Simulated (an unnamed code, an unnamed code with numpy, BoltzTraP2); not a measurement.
# Band extrema and thermoelectric coefficients of Cu3SeBr (invented, started as antiperovskite), part 3 of 3

How do electrons and holes move in Cu3SeBr (invented, started as antiperovskite)? Find the band edges, their curvature and the transport coefficients against doping.

unnamed code; DFT LDA, scalar-relativistic, plane waves, PAW.

So far, gap on the ground-state mesh (eV): step 3 (rough relaxation) 1.05; step 4 (relaxation) 1.06; step 7 (effective masses) 1.06.

**8. Boltzmann transport at constant relaxation time**

Boltzmann transport with one relaxation time: doping only moves the chemical potential, and τ drops out of the Seebeck and Hall coefficients.

This step: DFT LDA, scalar-relativistic, plane waves, PAW (unnamed code with numpy post-processing).

Numbers from this step:

- hole density-of-states mass at 300 K: 3.08 m_e, all valleys
- electron density-of-states mass at 300 K: 0.745 m_e, all valleys; rough where light
- gap used: 1.057 eV

Rigid bands, constant relaxation time; rows that the mesh does not resolve are left out; x, y and z agree. Transport, by row, the first 40 of 48 rows:

```csv
T (K),"doping (cm^-3, + holes)",mu - E_VBM (eV),S x (uV/K),sigma/tau x (1/(Ω m s)),kappa_e/tau x (W/(m K s)),S² sigma/tau x (W/(m K² s)),"R_H, B along z (cm³/C)",Lorenz number (1e-8 V²/K²),conductivity mass (m_e),minority/majority carriers,mean S with tau ~ 1/DOS (uV/K)
300,-1.00e21,1.468,-31.3,8.22e19,5.83e14,8.04e10,-0.00503,2.37,0.343,2.90e-26,-8.7
300,-3.00e20,1.261,-53.3,2.56e19,1.79e14,7.27e10,-0.0162,2.33,0.331,3.00e-22,-30.3
300,-1.00e20,1.154,-100.5,8.78e18,5.74e13,8.88e10,-0.05,2.18,0.321,5.60e-20,-67.4
300,-3.00e19,1.089,-176.9,2.69e18,1.62e13,8.41e10,-0.169,2.01,0.314,2.30e-18,-135.2
300,-1.00e19,1.05,-262.1,9.04e17,5.22e12,6.21e10,-0.508,1.93,0.312,3.10e-17,-216.3
300,-3.00e18,1.015,-362.3,2.72e17,1.54e12,3.57e10,-1.7,1.89,0.311,4.00e-16,-314.6
300,-1.00e18,0.9858,-456,9.06e16,5.12e11,1.88e10,-5.1,1.88,0.311,3.70e-15,-407.6
300,-1.00e17,0.9258,-653.9,9.07e15,5.11e10,3.88e9,-51,1.88,0.311,3.80e-13,-605.3
300,1.00e17,0.1864,840.3,2.71e15,1.61e10,1.92e9,78.8,1.98,1.04,3.80e-13,774.3
300,1.00e18,0.1268,642,2.71e16,1.61e11,1.12e10,7.88,1.98,1.04,3.80e-15,576
300,3.00e18,0.0983,547.5,8.13e16,4.84e11,2.44e10,2.63,1.98,1.04,4.20e-16,481.5
300,1.00e19,0.0668,444.3,2.71e17,1.61e12,5.34e10,0.786,1.99,1.04,3.70e-17,378.6
300,3.00e19,0.0372,351.3,8.08e17,4.85e12,9.97e10,0.261,2,1.05,3.90e-18,286.1
300,1.00e20,0.002,253,2.65e18,1.63e13,1.70e11,0.0772,2.05,1.06,3.00e-19,189.4
300,3.00e20,-0.0371,172.2,7.67e18,4.99e13,2.27e11,0.0248,2.17,1.1,2.20e-20,110.7
300,1.00e21,-0.0979,107.8,2.30e19,1.70e14,2.68e11,0.00657,2.46,1.22,6.40e-22,40.8
600,-1.00e21,1.457,-64.9,8.01e19,1.16e15,3.37e11,-0.0051,2.42,0.352,2.90e-13,-16.1
600,-3.00e20,1.248,-105.9,2.53e19,3.48e14,2.84e11,-0.0164,2.29,0.335,5.50e-11,-60.9
600,-1.00e20,1.131,-172.1,8.64e18,1.09e14,2.56e11,-0.0496,2.1,0.326,1.60e-9,-124
600,-3.00e19,1.044,-263.7,2.62e18,3.14e13,1.83e11,-0.167,2,0.322,2.80e-8,-212.1
600,-1.00e19,0.9802,-354.6,8.78e17,1.03e13,1.10e11,-0.501,1.96,0.321,2.90e-7,-301.6
600,-3.00e18,0.9154,-457,2.64e17,3.09e12,5.51e10,-1.67,1.95,0.32,3.40e-6,-403.5
600,-1.00e18,0.8579,-551.3,8.80e16,1.03e12,2.67e10,-5.01,1.95,0.32,3.10e-5,-497.6
600,-1.00e17,0.7386,-747.5,8.84e15,1.24e11,4.94e9,-49.9,2.33,0.32,0.0031,-695.3
600,1.00e17,0.4402,939.8,2.29e15,1.09e11,2.02e9,61.1,7.92,1.23,0.0031,635.6
600,1.00e18,0.3213,768,2.26e16,2.94e11,1.33e10,6.51,2.17,1.25,3.10e-5,674.8
600,3.00e18,0.2644,673.6,6.76e16,8.61e11,3.07e10,2.17,2.12,1.25,3.50e-6,582.7
600,1.00e19,0.202,570.2,2.25e17,2.86e12,7.32e10,0.651,2.12,1.25,3.10e-7,479.4
600,3.00e19,0.1446,476.2,6.74e17,8.57e12,1.53e11,0.216,2.12,1.25,3.40e-8,385.4
600,1.00e20,0.0804,374.7,2.23e18,2.84e13,3.13e11,0.064,2.12,1.26,3.00e-9,284
600,3.00e20,0.0184,286.2,6.56e18,8.37e13,5.38e11,0.0206,2.13,1.29,3.00e-10,195.5
600,1.00e21,-0.0595,200.5,2.07e19,2.61e14,8.31e11,0.00543,2.11,1.36,2.00e-11,111.1
900,-1.00e21,1.436,-96.9,7.79e19,1.69e15,7.32e11,-0.00514,2.41,0.362,1.00e-8,-28.3
900,-3.00e20,1.223,-152.2,2.48e19,5.13e14,5.76e11,-0.0166,2.29,0.34,5.40e-7,-89.8
900,-1.00e20,1.091,-227,8.46e18,1.65e14,4.36e11,-0.0498,2.17,0.333,9.00e-6,-165.2
900,-3.00e19,0.9787,-322.9,2.56e18,4.87e13,2.67e11,-0.166,2.11,0.33,1.30e-4,-260.5
900,-1.00e19,0.8881,-414.8,8.58e17,1.67e13,1.48e11,-0.498,2.16,0.329,0.0012,-352.3
900,-3.00e18,0.7938,-512.1,2.62e17,6.80e12,6.86e10,-1.63,2.89,0.328,0.014,-453.7
900,-1.00e18,0.7153,-566.5,9.77e16,6.98e12,3.14e10,-4.26,7.93,-,0.1,-537.7
900,-1.00e17,0.6375,-450.6,4.11e16,1.30e13,8.35e9,-8.53,35.2,-,0.76,-606.6
```

Mean of the diagonal. The Seebeck coefficient by p-type doping:

```csv
p-type doping (cm^-3),300 K (μV/K),600 K (μV/K),900 K (μV/K)
1.0e17,840,940,-337
1.0e18,642,768,324
3.0e18,548,674,648
1.0e19,444,570,629
3.0e19,351,476,542
1.0e20,253,375,440
3.0e20,172,286,348
1.0e21,108,200,252
```

The density of states has structure finer than the step of the table below, so its rows give means over 0.2 eV, whole bins alone (the curve runs from -1.5 to 2.54 eV). Peaks (eV: height): -1.08: 8.28, -0.78: 9.20, -0.24: 6.57, 2.14: 2.84.

Density of states against energy, zero at the valence-band maximum; means over each step:

```csv
energy (eV),density of states (states/eV/cell)
-1.4,10.1
-1.2,5.61
-1.0,6.83
-0.8,7.36
-0.6,4.16
-0.4,5.05
-0.2,4.33
0.0,0.394
0.2,0
0.4,0
0.6,0
0.8,0
1.0,0.0120
1.2,0.166
1.4,0.348
1.6,0.726
1.8,1.45
2.0,2.35
2.2,2.34
2.4,1.71
```

The hot, lightly doped rows show conduction by both carriers. Its onset is set by the gap, which a semilocal level does not get right.

Settings: bands on 12×12×12 points, 599 star functions (5 a point), sums on 77×77×77; no shift of the gap.

The thermal density-of-states mass of electrons, 0.74 mₑ, agrees with 0.69 mₑ from the curvature and the valley count.

**9. The same bands in BoltzTraP2**

A public code on the same bands checks the own sums.

This step: DFT LDA, scalar-relativistic, plane waves, PAW; rigid bands, constant relaxation time (BoltzTraP2 26.3.1).

Run with:

```bash
$ btp2 -vv -n 4 interpolate -m 5 -e -0.1 -E 0.1 boltztrap.boltztrap
$ btp2 -vv -n 4 integrate interpolation.bt2 250:800:250
```

Numbers of over 12 decimals in the logs are rounded to 6 here.

The program printed:

```text
[... loader messages cut ...]
INFO    │ successfully loaded a VASP calculation
INFO    │ Fermi energy: 0.367421
INFO    │ Number of independent second-order linear response tensors: 1
INFO    │ Nvalence (before BANDANA) = 80.0
INFO    │ BANDANA output
INFO    │ 27 0.255872 0.273493 True
INFO    │ 28 0.264339 0.273528 True
INFO    │ 29 0.264339 0.276721 True
INFO    │ 30 0.269742 0.282548 True
INFO    │ 31 0.273288 0.283632 True
INFO    │ 32 0.276532 0.289198 True
INFO    │ 33 0.284115 0.290571 True
INFO    │ 34 0.284630 0.293152 True
INFO    │ 35 0.284630 0.299850 True
INFO    │ 36 0.288979 0.320363 True
INFO    │ 37 0.288979 0.325700 True
INFO    │ 38 0.288979 0.347996 True
INFO    │ 39 0.295521 0.347996 True
INFO    │ 40 0.386844 0.509017 True
INFO    │ 41 0.397857 0.509017 True
INFO    │ 42 0.405971 0.528485 True
INFO    │ Nvalence (after BANDANA chops off low and high lying bands) = 26.0
INFO    │ there are 84 irreducible k points in the input
INFO    │ 420 irreducible k points have been requested
INFO    │ 48 unique rotations
INFO    │ 20160 total k points in the sphere
INFO    │ 567 irreducible k points have been generated
INFO    │ the interpolation took 0.0454 s
INFO    │ about to save the results to <dir>
INFO    │ saving the results took 0.0409 s
INFO    │ successfully loaded a BT2 calculation
INFO    │ Fermi energy: 0.367421
INFO    │ sucessfully loaded interpolation.bt2
INFO    │ rebuilding the bands took 0.176 s
INFO    │ computing the DOS took 0.135 s
INFO    │ smoothing the DOS took 0.000401 s
INFO    │ Temperatures: [250. 500. 750.]
INFO    │ Fermi level from DFT: 0.367421
INFO    │ Refined Fermi level: 0.367439
INFO    │ Intrinsic chemical potential for each T: [0.36743857 0.36743857 0.36743857]
INFO    │ Chemical potentials: [0.27671839 0.27711369 0.27750898 0.27790428 0.27829957 0.27869487
INFO    │  ...
INFO    │ computing the FD moments took 0.0936 s
INFO    │ trace output file: interpolation.trace
INFO    │ conductivity/seebeck output file: interpolation.condtens
INFO    │ Hall coefficient output file: interpolation.halltens
INFO    │ JSON output fi
```

It took 2.6 s on 4 threads of AMD EPYC 9R45, shared host; peak memory 0.65 GiB.

Resolved: 1.6 or more steps of the interpolation mesh to the thermal or Fermi wavevector, and some 400 points in the thermal shell; interpolated between the rows of .condtens and .halltens to the stated doping; x, y and z agree. Transport, by row:

```csv
T (K),"doping (cm^-3, + holes)",mu - E_VBM (eV),S x (uV/K),sigma/tau x (1/(Ω m s)),kappa_e/tau x (W/(m K s)),"R_H xyz, B along z (cm³/C)",resolved by the mesh
250,-1.00e21,1.47,-25.6,9.96e19,4.37e14,-0.0039,no
250,-3.00e20,1.262,-36.9,3.02e19,1.38e14,-0.0132,no
250,-1.00e20,1.155,-75,7.45e18,5.55e13,-0.0621,no
250,-3.00e19,1.094,-141.1,3.08e18,1.18e13,-0.144,no
250,-1.00e19,1.059,-247.4,9.82e17,3.22e12,-0.458,no
250,-1.00e18,1.003,-454.6,8.82e16,2.98e11,-5.23,no
250,1.00e18,0.0981,611.9,2.92e16,1.39e11,7.85,yes
250,1.00e19,0.0479,414.7,2.90e17,1.39e12,0.784,yes
250,3.00e19,0.0229,322.7,8.60e17,4.17e12,0.26,yes
250,1.00e20,-0.0074,227.5,2.78e18,1.38e13,0.0772,yes
250,3.00e20,-0.0429,148.9,8.00e18,4.07e13,0.0249,no
250,1.00e21,-0.1019,89.5,2.31e19,1.47e14,0.00666,yes
500,-1.00e21,1.461,-56.2,8.51e19,9.02e14,-0.00471,no
500,-3.00e20,1.254,-84.2,2.64e19,2.80e14,-0.0156,no
500,-1.00e20,1.14,-154.4,8.45e18,9.45e13,-0.0515,no
500,-3.00e19,1.062,-234.6,2.66e18,2.76e13,-0.166,no
500,-1.00e19,1.006,-325.3,8.97e17,8.76e12,-0.495,no
500,-1.00e18,0.9033,-522.7,8.97e16,8.50e11,-4.96,no
500,1.00e18,0.2517,732.7,2.42e16,2.61e11,6.96,yes
500,1.00e19,0.1522,534.8,2.42e17,2.62e12,0.695,yes
500,3.00e19,0.1042,441.1,7.22e17,7.84e12,0.231,yes
500,1.00e20,0.0499,340.5,2.38e18,2.61e13,0.0684,yes
500,3.00e20,-0.0038,254.1,6.95e18,7.74e13,0.022,yes
500,1.00e21,-0.0745,175,2.15e19,2.44e14,0.00579,yes
750,-1.00e21,1.447,-81.4,8.03e19,1.39e15,-0.005,no
750,-3.00e20,1.237,-128.4,2.53e19,4.30e14,-0.0164,no
750,-1.00e20,1.113,-202.2,8.53e18,1.36e14,-0.0499,yes
750,-3.00e19,1.014,-294.7,2.59e18,4.05e13,-0.166,yes
750,-1.00e19,0.9363,-386,8.69e17,1.34e13,-0.498,yes
750,-1.00e18,0.7849,-580.8,8.75e16,1.55e12,-4.95,yes
750,1.00e18,0.4309,775.1,2.14e16,1.24e12,5.17,yes
750,1.00e19,0.2822,609.1,2.10e17,3.09e12,0.573,yes
750,3.00e19,0.2108,515.1,6.28e17,9.00e12,0.19,yes
750,1.00e20,0.1315,412.9,2.08e18,2.97e13,0.0564,yes
750,3.00e20,0.0566,322.1,6.15e18,8.74e13,0.0182,yes
750,1.00e21,-0.0335,229.7,1.96e19,2.73e14,0.00485,yes
```

**10. What came out**

| Item | Value |
| --- | --- |
| gap | 1.057 eV, direct |
| valence-band maximum | M |
| conduction-band minimum | M |
| electron masses (mₑ) | 0.151, 0.491, 0.491 |
| electron valleys | 3 |
| hole valleys | 3 |
| hole masses along [100], from the top branch down (mₑ) | 0.911, 0.911 |
| hole masses along [111], from the top branch down (mₑ) | 1.26, 0.305 |
| Seebeck coefficient at 300 K, n-type 1e19 cm⁻³ (x, y, z) | -262, -262, -262 µV/K |
| Seebeck coefficient at 300 K, p-type 1e19 cm⁻³ (x, y, z) | 444, 444, 444 µV/K |

What this shows: Cu3SeBr (invented, started as antiperovskite) has a direct gap of 1.06 eV at this level, from M to M, with conductivity masses of 0.28 mₑ (from the curvature) for electrons and 1.0 mₑ (thermal average) for holes. The conduction valley is strongly anisotropic: its heaviest mass is 3.3 times its lightest. The valence top is 2-fold degenerate, so holes have several branches whose masses depend on direction. At 1e20 cm⁻³ and 300 K the power factor over τ is larger for holes, by a factor of 1.9; equal relaxation times are assumed, which favours heavy bands. At low doping and high temperature, carriers excited across this gap cut the Seebeck coefficient and raise the Lorenz number. Between 1e17 and 1e18 cm⁻³ the Seebeck coefficient of holes falls by 198 µV/K, the (k/e) ln 10 = 198 µV/K a decade of a non-degenerate gas. Semilocal functionals usually give gaps that are too small, and light masses that are too light along with them. Spin–orbit coupling is left out, which can shift and split bands of the heavier elements. The structure was built on a prototype and is not known to exist; its stability against other structures was not tested. A zone-centre mode is imaginary: this structure is unstable and would distort. An elastic constant combination is negative: this structure is mechanically unstable.

[Launcher and loader lines and one remark on files are left out of these logs.]

[Logs are printed without paths, hosts, clocks, repeated set-up lines and the standing remarks that a program may print on its own settings, such as how far it seeks lower states.]

[Hosts, paths, dates, database ids (printed as entryN), source tags and the programs' standing remarks are cut or masked in the printed files.]
